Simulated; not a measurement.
**Which site? a vacancy of C in SiC(111) slab, H on both faces (150 atoms)**

At which site of SiC(111) slab, H on both faces (150 atoms) does a vacancy of C cost least, and what about the site decides it?

Calculated with an electronic-structure code; Kohn-Sham DFT, PBE+D4, PAW (set soft_2), plane waves.

**1. The starting structure**

The cell holds 150 atoms: 50 Si, 50 C and 50 H. Its edges and angles: a = 15.415 Å, b = 15.415 Å, c = 15.717 Å, α = 90.0°, β = 90.0°, γ = 60.0°. It derives from SiC (zinc-blende). Zinc-blende SiC (a = 4.36 Å), (111) slab of 4 atomic planes, 5 x 5 surface cells, H on the broken bonds of both faces, 10 Å of vacuum; displaced by a Gaussian of 0.02 Å. Regions: slab, 100 atoms (50 Si and 50 C); hydrogen, 50 atoms (50 H). Vacuum lies along c.

Limits known from the start: Sampling is at Γ alone, for a cell whose shortest periodic width is 13 Å.

**2. Single point at the start**

The forces at the start show how far the geometry lies from a minimum of this functional.

Contents of input.yaml:

```yaml
crystal:
  lattice:
    - [15.41493, 0.0, 0.0]
    - [7.70746, 13.34972, 0.0]
    - [0.0, 0.0, 15.71656]
  atoms:
    - { symbol: Si, position: [0.13199, 0.1322, 0.42729] }
    - { symbol: C, position: [0.20097, 0.0003, 0.38983] }
    - { symbol: Si, position: [0.06336, 0.06719, 0.58581] }
    - { symbol: C, position: [0.13215, 0.13496, 0.54835] }
    - { symbol: Si, position: [0.13585, 0.3332, 0.42778] }
    - { symbol: C, position: [0.20032, 0.19981, 0.38685] }
    - { symbol: Si, position: [0.06828, 0.26428, 0.58902] }
    - { symbol: C, position: [0.13415, 0.33169, 0.54761] }
    - { symbol: Si, position: [0.13305, 0.53436, 0.42828] }
    - { symbol: C, position: [0.1971, 0.40286, 0.38757] }
    - { symbol: Si, position: [0.06698, 0.46773, 0.58839] }
    - { symbol: C, position: [0.13368, 0.53309, 0.54684] }
    - { symbol: Si, position: [0.13369, 0.73269, 0.42806] }
    - { symbol: C, position: [0.19927, 0.59942, 0.38997] }
    - { symbol: Si, position: [0.06596, 0.66629, 0.58896] }
    - { symbol: C, position: [0.13324, 0.73477, 0.54864] }
    - { symbol: Si, position: [0.13306, 0.93398, 0.42772] }
    - { symbol: C, position: [0.20021, 0.8018, 0.38456] }
    - { symbol: Si, position: [0.0674, 0.86517, 0.58561] }
    - { symbol: C, position: [0.13163, 0.93276, 0.54817] }
    - { symbol: Si, position: [0.33402, 0.1325, 0.42631] }
    - { symbol: C, position: [0.40046, 0.99862, 0.38785] }
    - { symbol: Si, position: [0.26585, 0.06658, 0.58912] }
    - { symbol: C, position: [0.33211, 0.13241, 0.54668] }
    - { symbol: Si, position: [0.3329, 0.33339, 0.42764] }
    - { symbol: C, position: [0.39953, 0.19827, 0.38845] }
    - { symbol: Si, position: [0.26875, 0.26786, 0.58867] }
    - { symbol: C, position: [0.3363, 0.3326, 0.54897] }
    - { symbol: Si, position: [0.33618, 0.5311, 0.42663] }
    - { symbol: C, position: [0.39827, 0.39956, 0.3878] }
    - { symbol: Si, position: [0.26799, 0.4652, 0.58748] }
    - { symbol: C, position: [0.33381, 0.53084, 0.54708] }
    [... 112 atom lines left out ...]
    - { symbol: H, position: [0.99711, 0.40352, 0.31987] }
    - { symbol: H, position: [0.86674, 0.46376, 0.6834] }
    - { symbol: H, position: [0.00179, 0.59834, 0.32001] }
    - { symbol: H, position: [0.86633, 0.66731, 0.68038] }
    - { symbol: H, position: [0.00109, 0.80044, 0.31925] }
    - { symbol: H, position: [0.86633, 0.86436, 0.68444] }
kpoints:
  mp_grid: { grid: [1, 1, 1] }
hamiltonian:
  xc: pbe
  dispersion: d4
scf:
  occupations: { method: fixed }
output:
  forces: true
```

Run with:

```sh
> dft run input.yaml --threads 4 --pin off --max-ram 8192MiB --backend cpu --events-out ev --progress --plain --runs-dir out
```

Numbers of over 12 decimals in the logs are rounded to 6 here.

Log:

```text
[...]
Pseudopotentials: kind: paw
Pseudopotential: Si, paw, valence charge 4, recommended cutoff 420 eV (normal), Si.paw
Pseudopotential: C, paw, valence charge 4, recommended cutoff 420 eV (normal), C.paw
Pseudopotential: H, paw, valence charge 1, recommended cutoff 420 eV (normal), H.paw
[... 5 lines on functional and potentials left out ...]
Crystal: 150 atoms, lattice volume = 3234.232 Å³
Basis set: ecut = 420 eV, 63161 PW (Γ), exchange–correlation on 216×216×216 points (8 copies of the dense FFT grid, shifted against one another)
Bands: 375, of which v1, the nominal top of the filled ones, is band 225 counted from 1 (224 counted from 0)
Symmetry: 1 space group operations
Space group: P1 (ITA 1), of the structure as read, at distance tolerance 1.5e-4 Å
k-points: 1
[... 7 lines on functional and potentials left out ...]
Initial density: superposition of atomic densities (neutral atoms: chi_scale 0, normalization atom), corrected by the library's trained network
Initial wavefunctions: pseudopotential atomic-orbital guess
[...]
SCF iter   1: F=—  HF=-45175.645759 eV  |F-HF|=—  |Δ(HF+E_count)|=         —  Δρ=3.38e-3  dr2=9.18e-1  ethr=1.77e-3  ⟨swp⟩=5.0  Hψ=1578  notcnv=0  defer=144
preconditioner: auto → Resta (q_TF=auto, 1.964 Å⁻¹)  ε∞=2.3  [insulator: Δε(μ)=2.814 eV  Ē_g=12.212 eV  n_scr=404 (ndim 8)  ℏωp=13.9 eV  f_vac=0.512  ε∞_Penn≈2.3  vacuum switching on, ρ_ref=1.1e-2 e/Å³]
SCF iter   2: F=—  HF=-45175.463113 eV  |F-HF|=—  |Δ(HF+E_count)|=   1.83e-1  Δρ=1.15e-3  dr2=4.97e-2  ethr=2.04e-4  ⟨swp⟩=3.0  Hψ=520  notcnv=0  defer=148
SCF iter   3: F=—  HF=-45175.463078 eV  |F-HF|=—  |Δ(HF+E_count)|=   3.52e-5  Δρ=4.81e-4  dr2=9.84e-3  ethr=1.11e-5  ⟨swp⟩=2.0  Hψ=458  notcnv=0  defer=65
automatic band count: iteration 3 solves 292 bands in place of 375: the levels show a gap, and the empty bands left out lie too high to hold charge; the band table lists the bands solved (type scf.n_extra_bands for more)
SCF iter   4: F=—  HF=-45175.465937 eV  |F-HF|=—  |Δ(HF+E_count)|=   2.86e-3  Δρ=2.40e-4  dr2=2.87e-3  ethr=2.19e-6  ⟨swp⟩=2.0  Hψ=408  notcnv=0  defer=65
SCF iter   5: F=—  HF=-45175.466333 eV  |F-HF|=—  |Δ(HF+E_count)|=   3.96e-4  Δρ=5.53e-5  dr2=1.33e-4  ethr=6.39e-7  ⟨swp⟩=3.0  Hψ=539  notcnv=0  defer=65
SCF iter   6: F=—  HF=-45175.466390 eV  |F-HF|=—  |Δ(HF+E_count)|=   5.71e-5  Δρ=1.29e-5  dr2=6.70e-6  ethr=2.96e-8  ⟨swp⟩=2.0  Hψ=454  notcnv=0  defer=64
SCF iter   7: F=—  HF=-45175.466146 eV  |F-HF|=—  |Δ(HF+E_count)|=   2.45e-4  Δρ=4.83e-6  dr2=5.66e-7  ethr=1.49e-9  ⟨swp⟩=2.0  Hψ=517  notcnv=0  defer=61
SCF iter   8: F=-45175.466146 eV  HF=-45175.466146 eV  |F-HF|=2.65e-8  |Δ(HF+E_count)|=   6.06e-7  Δρ=1.14e-6  dr2=6.64e-8  ethr=2.22e-11  ⟨swp⟩=5.0  Hψ=1102  notcnv=0
SCF 1 converged in 8 iterations: F = -45175.466146 eV  dr2 = 6.64e-8
[...]
SCF converged after 8 iterations
Free energy (F): -45175.466146 eV
Harris-Foulkes:  -45175.466146 eV  (|F-HF|=2.65e-8)
Internal energy: -45175.466146 eV  (E = F + TS)
E sigma→0 (E₀):  -45175.466146 eV
Fermi energy:    0.003043 eV
--- Per-component energies (eV) ---
[...]
Σ components = -45175.466146   (vs F -45175.466146, Δ=0.00e0)
--- Forces (eV/Å), atoms counted from 1 ---
  atom   1  Si     1.26198146     0.58625915    -0.16390975
  atom   2  C     -0.31130216    -0.17151303    -0.11933352
  atom   3  Si     1.01543702    -0.15064769     0.87350044
  atom   4  C     -0.25394568    -1.06997490     0.00385523
[...]
atom 150  H      0.12579824     0.09965901    -0.23600508
  max |Σ_I F_I| component: 8.81e-4 eV/Å
```

Run time: 21 s. Hardware: 4 threads of Arm Neoverse V2, shared host; peak memory 3.3 GiB; 83 s of CPU time.

The r.m.s. force at the start is 0.72 eV/Å.

**3. Relaxation**

The atoms are relaxed in the fixed cell, aiming at the force tolerance of the input.

Contents of input.yaml:

```yaml
crystal:
  lattice:
    - [15.41493, 0.0, 0.0]
    - [7.70746, 13.34972, 0.0]
    - [0.0, 0.0, 15.71656]
  atoms:
    [... the 150 atom lines of step 2 ...]
kpoints:
  mp_grid: { grid: [1, 1, 1] }
hamiltonian:
  xc: pbe
  dispersion: d4
scf:
  occupations: { method: fixed }
output:
  forces: true
relax:
  f_tol: 0.05
  max_steps: 120
```

Log:

```text
[...]
Crystal: 150 atoms, lattice volume = 3234.232 Å³
Basis set: ecut = 420 eV, 63161 PW (Γ), exchange–correlation on 216×216×216 points (8 copies of the dense FFT grid, shifted against one another)
Bands: 375, of which v1, the nominal top of the filled ones, is band 225 counted from 1 (224 counted from 0)
Symmetry: 1 space group operations
[...]
k-points: 1
[...]
SCF iter   1: F=—  HF=-45175.645759 eV  |F-HF|=—  |Δ(HF+E_count)|=         —  Δρ=3.38e-3  dr2=9.18e-1  ethr=1.77e-3  ⟨swp⟩=5.0  Hψ=1578  notcnv=0  defer=144
[...]
SCF iter   6: F=-45175.466144 eV  HF=-45175.466143 eV  |F-HF|=9.29e-7  |Δ(HF+E_count)|=   6.27e-5  Δρ=1.28e-5  dr2=6.67e-6  ethr=1.39e-8  ⟨swp⟩=3.0  Hψ=1106  notcnv=0
SCF 1 converged in 6 iterations: F = -45175.466144 eV  dr2 = 6.67e-6
[...]
relax step   1: F+E_penalty+E_count = -45175.46614404 eV  Δ(F+E_penalty+E_count) = +0.000e0 eV  max|allowed force component| = 3.959e0 eV/Å  Δτ_max = 0.0000 Å  (6 SCF iters, dr2 threshold 6.25e-5 eV, accepted)
[...]
relax step   2: F+E_penalty+E_count = -45177.56160614 eV  Δ(F+E_penalty+E_count) = -2.095e0 eV  max|allowed force component| = 1.175e0 eV/Å  Δτ_max = 0.0741 Å  (5 SCF iters, dr2 threshold 1.00e-4 eV, accepted)
[...]
relax step   3: F+E_penalty+E_count = -45178.00911039 eV  Δ(F+E_penalty+E_count) = -4.475e-1 eV  max|allowed force component| = 2.679e-2 eV/Å  Δτ_max = 0.0436 Å  (5 SCF iters, dr2 threshold 8.63e-5 eV, accepted)
[...]
relax step   4: F+E_penalty+E_count = -45178.00911460 eV  Δ(F+E_penalty+E_count) = -4.211e-6 eV  max|allowed force component| = 2.640e-2 eV/Å  Δτ_max = 0.0000 Å  (4 SCF iters, accepted)
SCF converged after 4 iterations
Free energy (F): -45178.009115 eV
[...]
Internal energy: -45178.009115 eV  (E = F + TS)
E sigma→0 (E₀):  -45178.009115 eV
Fermi energy:    -0.239265 eV
[...]
Σ components = -45178.009115   (vs F -45178.009115, Δ=0.00e0)
--- Forces (eV/Å), atoms counted from 1 ---
  atom   1  Si    -0.00186210     0.00652562     0.02016124
  atom   2  C     -0.00048008    -0.00154268    -0.01657186
  atom   3  Si     0.00745402    -0.00361884     0.00418128
  atom   4  C     -0.00340820    -0.01367641    -0.01824574
[...]
atom 150  H      0.00250207    -0.00097747    -0.00300886
  max |Σ_I F_I| component: 7.78e-5 eV/Å
--- Relaxed structure (4 steps of the walk, 4 accepted, 0 SCFs on fresh bases) ---
  F+E_penalty+E_count = -45178.00911460 eV   max|allowed force component| = 2.640e-2 eV/Å
  atoms:
    - { symbol: Si, position: [0.133453, 0.133351, 0.426934] }
    - { symbol: C, position: [0.200114, 1.8058332981373596e-5, 0.389340] }
    - { symbol: Si, position: [0.066833, 0.066666, 0.586428] }
    - { symbol: C, position: [0.133448, 0.133404, 0.547278] }
[...]
- { symbol: H, position: [0.866542, 0.866849, 0.681888] }
```

The job ended after 66 s (4 threads; peak memory 3.3 GiB; 4.3 min of CPU time).

The relaxation converged after 4 steps, 2.54 eV below its start, with a largest force component of 0.026 eV/Å.

**4. Single point at the relaxed geometry**

The electronic structure is read at the final geometry, in a run of its own.

Contents of input.yaml:

```yaml
crystal:
  lattice:
    - [15.41493, 0.0, 0.0]
    - [7.70746, 13.34972, 0.0]
    - [0.0, 0.0, 15.71656]
  atoms:
    - { symbol: Si, position: [0.13345, 0.13335, 0.42693] }
    - { symbol: C, position: [0.20011, 2.0e-05, 0.38934] }
    - { symbol: Si, position: [0.06683, 0.06667, 0.58643] }
    - { symbol: C, position: [0.13345, 0.1334, 0.54728] }
    - { symbol: Si, position: [0.13341, 0.33337, 0.42691] }
    - { symbol: C, position: [0.20009, 0.20005, 0.38927] }
    [... 138 atom lines left out ...]
    - { symbol: H, position: [7.0e-05, 0.40026, 0.3189] }
    - { symbol: H, position: [0.86683, 0.46641, 0.68181] }
    - { symbol: H, position: [1.0, 0.60022, 0.31899] }
    - { symbol: H, position: [0.86654, 0.66677, 0.68189] }
    - { symbol: H, position: [0.99998, 0.80015, 0.31895] }
    - { symbol: H, position: [0.86654, 0.86685, 0.68189] }
kpoints:
  mp_grid: { grid: [1, 1, 1] }
hamiltonian:
  xc: pbe
  dispersion: d4
scf:
  occupations: { method: fixed }
output:
  forces: true
  populations: intrinsic
  dos:
    method: { smearing: { sigma: 0.1 } }
    de: 0.1
    projected:
      site_lists:
        C: [C]
        H: [H]
        Si: [Si]
        hydrogen: [100, 101, 102, 103, 104, 105, 106, 107, 108, 109, 110, 111, 112, 113, 114, 115, 116, 117, 118, 119, 120, 121, 122, 123, 124, 125, 126, 127, 128, 129, 130, 131, 132, 133, 134, 135, 136, 137, 138, 139, 140, 141, 142, 143, 144, 145, 146, 147, 148, 149]
  eigenvalues: true
  write_density: true
  write_potential: true
  volumetric_format: npy
  elf: true
```

Log:

```text
[...]
Crystal: 150 atoms, lattice volume = 3234.232 Å³
Basis set: ecut = 420 eV, 63161 PW (Γ), exchange–correlation on 216×216×216 points (8 copies of the dense FFT grid, shifted against one another)
Bands: 375, of which v1, the nominal top of the filled ones, is band 225 counted from 1 (224 counted from 0)
Symmetry: 1 space group operations
[...]
k-points: 1
[...]
SCF iter   1: F=—  HF=-45178.153404 eV  |F-HF|=—  |Δ(HF+E_count)|=         —  Δρ=3.29e-3  dr2=8.12e-1  ethr=1.77e-3  ⟨swp⟩=5.0  Hψ=1583  notcnv=0  defer=144
[...]
SCF iter   8: F=-45178.009093 eV  HF=-45178.009093 eV  |F-HF|=1.91e-8  |Δ(HF+E_count)|=   3.46e-7  Δρ=6.22e-7  dr2=1.27e-8  ethr=2.22e-11  ⟨swp⟩=61.0  Hψ=5568  notcnv=0
SCF 1 converged in 8 iterations: F = -45178.009093 eV  dr2 = 1.27e-8
[...]
WARN: The output density's exchange-correlation potential varies sharply where the density is thin. Do not read a vacuum level from v_tot or v_xc, or from such a field of the output density. On a cell that repeats whose density bears no net charge and no dipole along the vacuum's axis use v_es (v_loc + v_h of the components); [...]
SCF converged after 8 iterations
Free energy (F): -45178.009093 eV
[...]
Internal energy: -45178.009093 eV  (E = F + TS)
E sigma→0 (E₀):  -45178.009093 eV
Fermi energy:    -0.239300 eV
[...]
--- Forces (eV/Å), atoms counted from 1 ---
  atom   1  Si    -0.00071545     0.00707578     0.02249718
  atom   2  C      0.00028405    -0.00270932    -0.01581908
  atom   3  Si     0.00814004    -0.00428956     0.00477019
  atom   4  C     -0.00395929    -0.01199533    -0.01934411
  atom   5  Si     0.00460871     0.00234645     0.01697831
  atom   6  C     -0.00388152    -0.00380955    -0.02252151
  atom   7  Si    -0.00653891     0.01672591    -0.00331053
  atom   8  C     -0.00500029    -0.00810905    -0.00836173
  atom   9  Si    -0.00077761     0.00516850     0.01516185
  atom  10  C      0.00423162    -0.00424727    -0.01818427
  atom  11  Si    -0.00019069     0.01086443     0.00225402
  atom  12  C     -0.00239651     0.00144738    -0.00889963
  atom  13  Si     0.00121462    -0.00656231     0.01404266
  atom  14  C      0.00104043     0.00203451     0.00224285
[...]
atom 149  H      0.00033837    -0.00343130     0.00958890
  atom 150  H      0.00250895    -0.00086008    -0.00329555
  max |Σ_I F_I| component: 2.69e-4 eV/Å
--- Band table (eV) ---
[...]
--- intrinsic populations: 150 sites ---
  site symbol       q [e]
     0     Si      2.9256
     1      C      4.9971
     2     Si      3.1124
[...]
149      H      1.1156
  spilling = -0.000000 (of n_electrons = 450.000000)
```

It took 61 s on 4 threads; peak memory 3.6 GiB; 3.9 min of CPU time.

The program notes that the exchange-correlation potential is rough where the density is thin.

Numbers from this run:

```yaml
free_energy: -45178.0091 eV
free_energy_per_atom: -301.1867 eV/atom
scf_cycles: 8
r_m_s_force_component: 0.00787 eV/Å
longest_force: 0.02815 eV/Å
fermi_energy: -0.2393 eV
spacing_of_highest_filled_and_lowest_empty_level: 3.043 eV
```

[end of part 1 of 2]

[Logs are printed without paths, hosts, clocks, repeated set-up lines and the standing remarks that a program may print on its own settings, such as how far it seeks lower states.]

[Hosts, paths, dates, database ids (printed as entryN), source tags and the programs' standing remarks are cut or masked in the printed files.]
